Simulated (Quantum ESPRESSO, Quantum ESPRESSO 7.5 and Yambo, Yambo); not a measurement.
**Quasiparticle gap of BP (honeycomb monolayer) in Yambo**

Wanted: ground state, empty states, screening and self-energy for BP (honeycomb monolayer).

Method: PBE and many-body steps on it, plane waves, in Quantum ESPRESSO 7.5 and Yambo 5.3.0.

## 1. Starting point

The cell holds 2 atoms: 1 B and 1 P. Its edges and angles: a = 3.213 Å, b = 3.213 Å, c = 14.000 Å, α = 90.0°, β = 90.0°, γ = 120.0°. Vacuum lies along c.

The structure was relaxed with PBE. The runs that relaxed it are not among those shown.

## 2. Ground state

This step: Quantum ESPRESSO 7.5; DFT, PBE, plane waves, norm-conserving pseudopotentials.

The ground-state density comes first.

The input, pw.in:

```
&control
  calculation = 'scf'
  prefix = 'x'
  outdir = 'o'
  pseudo_dir = 'pseudo'
/
&system
  ibrav = 0
  nat = 2
  ntyp = 2
  ecutwfc = 68.0
  nbnd = 9
  force_symmorphic = .true.
/
&electrons
  conv_thr = 1e-10
  electron_maxstep = 80
  mixing_beta = 0.5
/
ATOMIC_SPECIES
  B 10.81 B.upf
  P 30.974 P.upf
CELL_PARAMETERS angstrom
  3.2129855102 -0.0000000000 0.0000000000
  -1.6064927551 2.7825270738 0.0000000000
  0.0000000000 0.0000000000 14.0000000000
ATOMIC_POSITIONS crystal
  B 0.3333333333 0.6666666667 0.5000000000
  P 0.6666666667 0.3333333333 0.5000000000
K_POINTS automatic
  12 12 1 0 0 0
```

Started as:

```
$ OMP_NUM_THREADS=1 mpirun -n 4 pw.x -nk 4 -in pw.in > pw.out
```

What it wrote:

```text
Program PWSCF v.7.5 starts

     This program is part of the open-source Quantum ESPRESSO suite
     for quantum simulation of materials; please cite
         "P. Giannozzi et al., J. Phys.:Condens. Matter 21 395502 (2009);
         "P. Giannozzi et al., J. Phys.:Condens. Matter 29 465901 (2017);
         "P. Giannozzi et al., J. Chem. Phys. 152 154105 (2020);
     in publications or presentations arising from this work. More details at
     Message from routine setup:
     using ibrav=0 with symmetry is DISCOURAGED, use correct ibrav instead

     G-vector sticks info

     bravais-lattice index     =            0
     lattice parameter (alat)  =       6.0717  a.u.
     unit-cell volume          =     844.6423 (a.u.)^3
     number of atoms/cell      =            2
     number of atomic types    =            2
     number of electrons       =         8.00
     number of Kohn-Sham states=            9
     kinetic-energy cutoff     =      68.0000  Ry
     charge density cutoff     =     272.0000  Ry
     scf convergence threshold =      1.0E-10
     mixing beta               =       0.5000
     number of iterations used =            8  plain     mixing
     Exchange-correlation= PBE
                           (   1   4   3   4   0   0   0)

     celldm(1)=   6.071663  celldm(2)=   0.000000  celldm(3)=   0.000000
     celldm(4)=   0.000000  celldm(5)=   0.000000  celldm(6)=   0.000000

     crystal axes: (cart. coord. in units of alat)
               a(1) = (   1.000000  -0.000000   0.000000 )
               a(2) = (  -0.500000   0.866025   0.000000 )
               a(3) = (   0.000000   0.000000   4.357318 )

     reciprocal axes: (cart. coord. in units 2 pi/alat)
               b(1) = (  1.000000  0.577350 -0.000000 )
               b(2) = (  0.000000  1.154701 -0.000000 )
               b(3) = ( -0.000000 -0.000000  0.229499 )
     Pseudo is Norm-conserving + core correction, Zval =  3.0
     Generated using ONCVPSP code by D. R. Hamann
     Using radial grid of 1534 points,  4 beta functions with:
     Pseudo is Norm-conserving + core correction, Zval =  5.0
     Generated using ONCVPSP code by D. R. Hamann
     Using radial grid of 1298 points,  6 beta functions with:
     B                 3.00    10.81000     B ( 1.00)
     P                 5.00    30.97400     P ( 1.00)

     12 Sym. Ops. (no inversion) found

   Cartesian axes

     site n.     atom                  positions (alat units)
         1        B      tau(   1) = (  -0.0000000   0.5773503   2.1786591  )
         2        P      tau(   2) = (   0.5000000   0.2886751   2.1786591  )

     number of k points=    19
                       cart. coord. in units 2pi/alat
        k(    1) = (   0.0000000   0.0000000   0.0000000), wk =   0.0138889
        k(    2) = (   0.0000000   0.0962250   0.0000000), wk =   0.0833333
        k(    3) = (   0.0000000   0.1924501   0.0000000), wk =   0.0833333
        k(    4) = (   0.0000000   0.2886751   0.0000000), wk =   0.0833333
        k(    5) = (   0.0000000   0.3849002   0.0000000), wk =   0.0833333
        k(    6) = (   0.0000000   0.4811252   0.0000000), wk =   0.0833333
        k(    7) = (   0.0000000  -0.5773503   0.0000000), wk =   0.0416667
        k(    8) = (   0.0833333   0.1443376   0.0000000), wk =   0.0833333
        k(    9) = (   0.0833333   0.2405626   0.0000000), wk =   0.1666667
        k(   10) = (   0.0833333   0.3367877   0.0000000), wk =   0.1666667
     [... 7 further rows ...]
        k(   18) = (   0.2500000   0.5292377   0.0000000), wk =   0.1666667
        k(   19) = (   0.3333333   0.5773503   0.0000000), wk =   0.0277778

     Dense  grid:    63979 G-vectors     FFT dimensions: (  32,  32, 144)

     Initial potential from superposition of free atoms

     starting charge       7.9996, renormalised to       8.0000
     Starting wfcs are    8 randomized atomic wfcs +    1 random wfcs

     per-process dynamical memory:    42.1 Mb

     Self-consistent Calculation

     iteration #  1     ecut=    68.00 Ry     beta= 0.50

     total energy              =     -19.70770483 Ry
     estimated scf accuracy    <       0.17793260 Ry

     iteration #  2     ecut=    68.00 Ry     beta= 0.50

     total energy              =     -19.73551510 Ry
     estimated scf accuracy    <       0.01870707 Ry

     iteration #  3     ecut=    68.00 Ry     beta= 0.50

     total energy              =     -19.73737756 Ry
     estimated scf accuracy    <       0.00227154 Ry

     iteration #  4     ecut=    68.00 Ry     beta= 0.50

     total energy              =     -19.73756453 Ry
     estimated scf accuracy    <       0.00012105 Ry

     iteration #  5     ecut=    68.00 Ry     beta= 0.50

     total energy              =     -19.73758022 Ry
     estimated scf accuracy    <       0.00001274 Ry

     iteration #  6     ecut=    68.00 Ry     beta= 0.50

     total energy              =     -19.73758206 Ry
     estimated scf accuracy    <       0.00000021 Ry

     iteration #  7     ecut=    68.00 Ry     beta= 0.50

     total energy              =     -19.73758225 Ry
     estimated scf accuracy    <       0.00000018 Ry

     iteration #  8     ecut=    68.00 Ry     beta= 0.50

     total energy              =     -19.73758226 Ry
     estimated scf accuracy    <       0.00000002 Ry

     iteration #  9     ecut=    68.00 Ry     beta= 0.50

     total energy              =     -19.73758227 Ry
     estimated scf accuracy    <          5.1E-10 Ry

     iteration # 10     ecut=    68.00 Ry     beta= 0.50

     total energy              =     -19.73758227 Ry
     estimated scf accuracy    <          3.0E-10 Ry

     iteration # 11     ecut=    68.00 Ry     beta= 0.50

     End of self-consistent calculation

          k = 0.0000 0.0000 0.0000 (  7899 PWs)   bands (ev):

   -16.1762  -6.6286  -4.1563  -4.1563   1.2673   2.1655   2.1655   2.5844
     2.9241

          k = 0.0000 0.0962 0.0000 (  7931 PWs)   bands (ev):

   -16.0708  -6.5141  -4.6920  -4.3600   1.3848   1.9744   2.5936   2.7150
     3.1795

          k = 0.0000 0.1925 0.0000 (  7968 PWs)   bands (ev):

   -15.7574  -6.1734  -5.9528  -4.8310   1.4594   1.8675   3.1026   3.6206
     3.7324

          k = 0.0000 0.2887 0.0000 (  8002 PWs)   bands (ev):

     [... further k-points ...]

     highest occupied, lowest unoccupied level (ev):    -2.4907   -1.5921

!    total energy              =     -19.73758227 Ry
     estimated scf accuracy    <          1.3E-12 Ry

     The total energy is the sum of the following terms:
     one-electron contribution =     -77.39277313 Ry
     hartree contribution      =      39.83663842 Ry
     xc contribution           =      -6.50502248 Ry
     ewald contribution        =      24.32357491 Ry

     convergence has been achieved in  11 iterations

     XML data file, charge density, pseudopotentials, collected wavefunctions

=------------------------------------------------------------------------------=
   JOB DONE.
=------------------------------------------------------------------------------=
```

It took 6.4 s on 4 MPI ranks of Arm Neoverse V1, shared host; peak memory 0.33 GiB.

Numbers from this step:

```yaml
total_energy: -268.5435 eV
gap: 0.8986 eV
k_of_the_valence_top: 0.3333, 0.3333, 0
k_of_the_conduction_bottom: 0.3333, 0.3333, 0
least_direct_gap: 0.8986 eV
```

The gap is direct, at (0.333, 0.333, 0.000).

## 3. Bands along the symmetry lines

Levels along a band path, at the cheap level, show where the edges lie and whether the meshes to come will hold them.

The input, pw.in:

```
&control
  calculation = 'bands'
  prefix = 'x'
  outdir = 'o'
  pseudo_dir = 'pseudo'
/
&system
  ibrav = 0
  nat = 2
  ntyp = 2
  ecutwfc = 68.0
  nbnd = 10
  force_symmorphic = .true.
/
&electrons
  conv_thr = 1e-9
  electron_maxstep = 80
  diago_full_acc = .true.
  diago_thr_init = 5e-6
/
ATOMIC_SPECIES
  B 10.81 B.upf
  P 30.974 P.upf
CELL_PARAMETERS angstrom
  3.2129855102 -0.0000000000 0.0000000000
  -1.6064927551 2.7825270738 0.0000000000
  0.0000000000 0.0000000000 14.0000000000
ATOMIC_POSITIONS crystal
  B 0.3333333333 0.6666666667 0.5000000000
  P 0.6666666667 0.3333333333 0.5000000000
K_POINTS crystal
  25
  0.00000000 0.00000000 0.00000000 1
  0.06250000 0.00000000 0.00000000 1
  0.12500000 0.00000000 0.00000000 1
  0.18750000 0.00000000 0.00000000 1
  0.25000000 0.00000000 0.00000000 1
  0.31250000 0.00000000 0.00000000 1
  0.37500000 0.00000000 0.00000000 1
  0.43750000 0.00000000 0.00000000 1
  0.50000000 0.00000000 0.00000000 1
  0.47916667 0.04166667 0.00000000 1
  0.45833333 0.08333333 0.00000000 1
  0.43750000 0.12500000 0.00000000 1
  0.41666666 0.16666666 0.00000000 1
  0.39583333 0.20833333 0.00000000 1
  0.37500000 0.25000000 0.00000000 1
  0.35416666 0.29166666 0.00000000 1
  0.33333333 0.33333333 0.00000000 1
  0.29166666 0.29166666 0.00000000 1
  0.25000000 0.25000000 0.00000000 1
  0.20833333 0.20833333 0.00000000 1
  0.16666666 0.16666666 0.00000000 1
  0.12500000 0.12500000 0.00000000 1
  0.08333333 0.08333333 0.00000000 1
  0.04166667 0.04166667 0.00000000 1
  0.00000000 0.00000000 0.00000000 1
```

What it wrote:

```text
[banner, memory and clock lines left out]
Program PWSCF v.7.5 starts

     Atomic positions and unit cell read from directory:
     o/x.save/

     Message from routine setup:
     using ibrav=0 with symmetry is DISCOURAGED, use correct ibrav instead

     G-vector sticks info

     bravais-lattice index     =            0
     lattice parameter (alat)  =       6.0717  a.u.
     unit-cell volume          =     844.6423 (a.u.)^3
     number of atoms/cell      =            2
     number of atomic types    =            2
     number of electrons       =         8.00
     number of Kohn-Sham states=           10
     kinetic-energy cutoff     =      68.0000  Ry
     charge density cutoff     =     272.0000  Ry
     Exchange-correlation= PBE
                           (   1   4   3   4   0   0   0)

     celldm(1)=   6.071663  celldm(2)=   0.000000  celldm(3)=   0.000000
     celldm(4)=   0.000000  celldm(5)=   0.000000  celldm(6)=   0.000000

     crystal axes: (cart. coord. in units of alat)
               a(1) = (   1.000000  -0.000000   0.000000 )
               a(2) = (  -0.500000   0.866025   0.000000 )
               a(3) = (   0.000000   0.000000   4.357318 )

     reciprocal axes: (cart. coord. in units 2 pi/alat)
               b(1) = (  1.000000  0.577350 -0.000000 )
               b(2) = (  0.000000  1.154701 -0.000000 )
               b(3) = ( -0.000000 -0.000000  0.229499 )
     Pseudo is Norm-conserving + core correction, Zval =  3.0
     Generated using ONCVPSP code by D. R. Hamann
     Using radial grid of 1534 points,  4 beta functions with:
     Pseudo is Norm-conserving + core correction, Zval =  5.0
     Generated using ONCVPSP code by D. R. Hamann
     Using radial grid of 1298 points,  6 beta functions with:
     B                 3.00    10.81000     B ( 1.00)
     P                 5.00    30.97400     P ( 1.00)

     12 Sym. Ops. (no inversion) found

   Cartesian axes

     site n.     atom                  positions (alat units)
         1        B      tau(   1) = (  -0.0000000   0.5773503   2.1786591  )
         2        P      tau(   2) = (   0.5000000   0.2886751   2.1786591  )

     number of k points=    25
                       cart. coord. in units 2pi/alat
        k(    1) = (   0.0000000   0.0000000   0.0000000), wk =   0.0800000
        k(    2) = (   0.0625000   0.0360844   0.0000000), wk =   0.0800000
        k(    3) = (   0.1250000   0.0721688   0.0000000), wk =   0.0800000
[...]
[... 13 further rows ...]
        k(   24) = (   0.0416667   0.0721688   0.0000000), wk =   0.0800000
        k(   25) = (   0.0000000   0.0000000   0.0000000), wk =   0.0800000

     Dense  grid:    63979 G-vectors     FFT dimensions: (  32,  32, 144)

     The potential is recalculated from file :
     o/x.save/charge-density

     Starting wfcs are    8 randomized atomic wfcs +    2 random wfcs

     Band Structure Calculation

     End of band structure calculation

          k = 0.0000 0.0000 0.0000 (  7899 PWs)   bands (ev):

   -16.1762  -6.6286  -4.1563  -4.1563   1.2673   2.1655   2.1655   2.5844
     2.9241   3.3345

          k = 0.0625 0.0361 0.0000 (  7929 PWs)   bands (ev):

   -16.1168  -6.5641  -4.4677  -4.2747   1.3347   2.0485   2.4102   2.6579
     3.0912   3.5638

          k = 0.1250 0.0722 0.0000 (  7946 PWs)   bands (ev):

   -15.9396  -6.3716  -5.2669  -4.5775   1.5000   1.8247   2.8776   3.0904
     3.3767   4.2770

[...]
k = 0.0417 0.0722 0.0000 (  7928 PWs)   bands (ev):

   -16.0971  -6.5427  -4.5589  -4.3193   1.3570   2.0477   2.4464   2.6824
     3.1352   3.6533

          k = 0.0000 0.0000 0.0000 (  7899 PWs)   bands (ev):

   -16.1762  -6.6286  -4.1563  -4.1563   1.2673   2.1655   2.1655   2.5844
     2.9241   3.3345

     XML data file, pseudopotentials, collected wavefunctions
```

Elapsed: 4.2 s, on 4 MPI ranks; peak memory 0.27 GiB.

Numbers from this step:

```
gap                        : 0.8986 eV
k of the valence top       : 0.3333, 0.3333, 0
k of the conduction bottom : 0.3333, 0.3333, 0
least direct gap           : 0.8986 eV
```

The gap is 0.899 eV, as in the run before at this level.

The electronic bands at the labelled points (eV, zero at the top of the highest filled band; v1 is the highest filled band, c1 the lowest empty one):

| point | v4 | v3 | v2 | v1 | c1 | c2 | c3 | c4 |
| --- | --- | --- | --- | --- | --- | --- | --- | --- |
| Γ | -13.69 | -4.14 | -1.67 | -1.67 | 3.76 | 4.66 | 4.66 | 5.08 |
| halfway | -12.76 | -4.97 | -3.13 | -2.86 | 3.54 | 4.96 | 5.12 | 6.26 |
| M | -10.90 | -8.32 | -3.65 | -1.05 | 1.48 | 2.84 | 7.84 | 8.78 |
| halfway | -10.66 | -8.12 | -5.00 | -0.71 | 1.39 | 4.83 | 7.55 | 8.05 |
| K | -10.26 | -7.91 | -6.26 | 0.00 | 0.90 | 6.40 | 7.27 | 8.46 |
| halfway | -12.46 | -5.29 | -3.79 | -2.80 | 4.55 | 4.83 | 5.39 | 6.45 |
| Γ | -13.69 | -4.14 | -1.67 | -1.67 | 3.76 | 4.66 | 4.66 | 5.08 |

The electronic bands as a text plot (rows in eV, shown from -8.0 to 5.4 only):

```
    5.1 |++++++   +++                            ++++++      ++++
    4.6 |+++++++++                 +                +++++++++++++
    4.0 |+++++++++   ++          ++                       +++++++
    3.5 |         +++++         +                +++
    2.9 |              +++++++++
    2.3 |                                     +++
    1.8 |                 ++
    1.2 |                   +++++++++++++  +++
    0.7 |                                ++
    0.1 |                              ****
   -0.5 |                          ****    ***
   -1.0 |                   *******           ***
   -1.6 |****             **                                 ****
   -2.1 | *****        ***                       ***      ******
   -2.7 |    **********                             ***
   -3.2 |         ********                             ******
   -3.8 | ********        *******                   ***   ******
   -4.4 |*                       **              ***   ***      *
   -4.9 |         ***              *
   -5.5 |                           **        ***   ***
   -6.0 |            **               ********
   -6.6 |                                        ***
   -7.2 |              ***                    ***
   -7.7 |                 **          ********
         Γ                   M           K                      Γ
```

## 4. Empty states on the mesh, 12×12×1 mesh, 170 bands

The sums over transitions need many empty states on a uniform mesh; this step solves for them.

The input, pw.in:

```
&control
  calculation = 'nscf'
  prefix = 'x'
  outdir = 'o'
  pseudo_dir = 'pseudo'
/
&system
  ibrav = 0
  nat = 2
  ntyp = 2
  ecutwfc = 68.0
  nbnd = 170
  force_symmorphic = .true.
/
&electrons
  conv_thr = 1e-9
  electron_maxstep = 80
  diago_full_acc = .true.
  diago_thr_init = 5e-6
/
ATOMIC_SPECIES
  B 10.81 B.upf
  P 30.974 P.upf
CELL_PARAMETERS angstrom
  3.2129855102 -0.0000000000 0.0000000000
  -1.6064927551 2.7825270738 0.0000000000
  0.0000000000 0.0000000000 14.0000000000
ATOMIC_POSITIONS crystal
  B 0.3333333333 0.6666666667 0.5000000000
  P 0.6666666667 0.3333333333 0.5000000000
K_POINTS automatic
  12 12 1 0 0 0
```

What it wrote:

```text
[banner, memory and clock lines left out]
Program PWSCF v.7.5 starts

     Atomic positions and unit cell read from directory:
     o/x.save/

     Message from routine setup:
     using ibrav=0 with symmetry is DISCOURAGED, use correct ibrav instead

     G-vector sticks info

     bravais-lattice index     =            0
     lattice parameter (alat)  =       6.0717  a.u.
     unit-cell volume          =     844.6423 (a.u.)^3
     number of atoms/cell      =            2
     number of atomic types    =            2
     number of electrons       =         8.00
     number of Kohn-Sham states=          170
     kinetic-energy cutoff     =      68.0000  Ry
     charge density cutoff     =     272.0000  Ry
     Exchange-correlation= PBE
                           (   1   4   3   4   0   0   0)

     celldm(1)=   6.071663  celldm(2)=   0.000000  celldm(3)=   0.000000
     celldm(4)=   0.000000  celldm(5)=   0.000000  celldm(6)=   0.000000

     crystal axes: (cart. coord. in units of alat)
               a(1) = (   1.000000  -0.000000   0.000000 )
               a(2) = (  -0.500000   0.866025   0.000000 )
               a(3) = (   0.000000   0.000000   4.357318 )

     reciprocal axes: (cart. coord. in units 2 pi/alat)
               b(1) = (  1.000000  0.577350 -0.000000 )
               b(2) = (  0.000000  1.154701 -0.000000 )
               b(3) = ( -0.000000 -0.000000  0.229499 )
     Pseudo is Norm-conserving + core correction, Zval =  3.0
     Generated using ONCVPSP code by D. R. Hamann
     Using radial grid of 1534 points,  4 beta functions with:
     Pseudo is Norm-conserving + core correction, Zval =  5.0
     Generated using ONCVPSP code by D. R. Hamann
     Using radial grid of 1298 points,  6 beta functions with:
     B                 3.00    10.81000     B ( 1.00)
     P                 5.00    30.97400     P ( 1.00)

     12 Sym. Ops. (no inversion) found

   Cartesian axes

     site n.     atom                  positions (alat units)
         1        B      tau(   1) = (  -0.0000000   0.5773503   2.1786591  )
         2        P      tau(   2) = (   0.5000000   0.2886751   2.1786591  )

     number of k points=    19
                       cart. coord. in units 2pi/alat
        k(    1) = (   0.0000000   0.0000000   0.0000000), wk =   0.0138889
        k(    2) = (   0.0000000   0.0962250   0.0000000), wk =   0.0833333
        k(    3) = (   0.0000000   0.1924501   0.0000000), wk =   0.0833333
[...]
[... 7 further rows ...]
        k(   18) = (   0.2500000   0.5292377   0.0000000), wk =   0.1666667
        k(   19) = (   0.3333333   0.5773503   0.0000000), wk =   0.0277778

     Dense  grid:    63979 G-vectors     FFT dimensions: (  32,  32, 144)

     The potential is recalculated from file :
     o/x.save/charge-density

     Starting wfcs are    8 randomized atomic wfcs +  162 random wfcs

     Band Structure Calculation

     End of band structure calculation

          k = 0.0000 0.0000 0.0000 (  7899 PWs)   bands (ev):

   -16.1762  -6.6286  -4.1563  -4.1563   1.2673   2.1655   2.1655   2.5844
     2.9241   3.3344   5.5480   6.1197   6.2317  10.2749  10.2751  11.0853
    11.0853  11.1306  15.9255  16.6380  16.6380  17.3054  18.5728  20.0274
[...]
[... 10 further rows ...]
[...]
68.2682  68.2683

          k = 0.0000 0.0962 0.0000 (  7931 PWs)   bands (ev):

[...]
[... 10 further rows ...]
[...]
68.8212  68.9983

          k = 0.0000 0.1925 0.0000 (  7968 PWs)   bands (ev):

[...]
34.5393  35.2518  35.7065  35.8499  36.7929  36.8315  37.7640  38.5650
     [... 10 further rows ...]
    67.0693  67.1713  67.4561  67.8420  68.2705  68.2724  68.6397  69.0926
    69.1103  69.1436

          k = 0.0000 0.2887 0.0000 (  8002 PWs)   bands (ev):

     [... further k-points ...]

     highest occupied, lowest unoccupied level (ev):    -2.4907   -1.5921

     XML data file, pseudopotentials, collected wavefunctions
```

It took 57 s on 4 MPI ranks; peak memory 0.68 GiB; 3.8 min of CPU time.

Numbers from this step:

```yaml
gap: 0.8986 eV
k_of_the_valence_top: 0.3333, 0.3333, 0
k_of_the_conduction_bottom: 0.3333, 0.3333, 0
least_direct_gap: 0.8986 eV
k_points_computed: 19
lowest_point_of_the_top_converged_band_above_the_valence_top: 68.7837 eV
```

On this mesh the gap is 0.899 eV.

(Continued in part 2 of 2.)

[Paths, hosts, dates, memory and timing lines, banners, echoed tables and standing remarks are left out of the program output.]

[Logs are printed without paths, hosts, clocks, repeated set-up lines and the standing remarks that a program may print on its own settings, such as how far it seeks lower states.]

[Runs of the session that timed out or met a known fault of the program may be left out.]

[Hosts, paths, dates, database ids (printed as entryN), source tags and the programs' standing remarks are cut or masked in the printed files.]
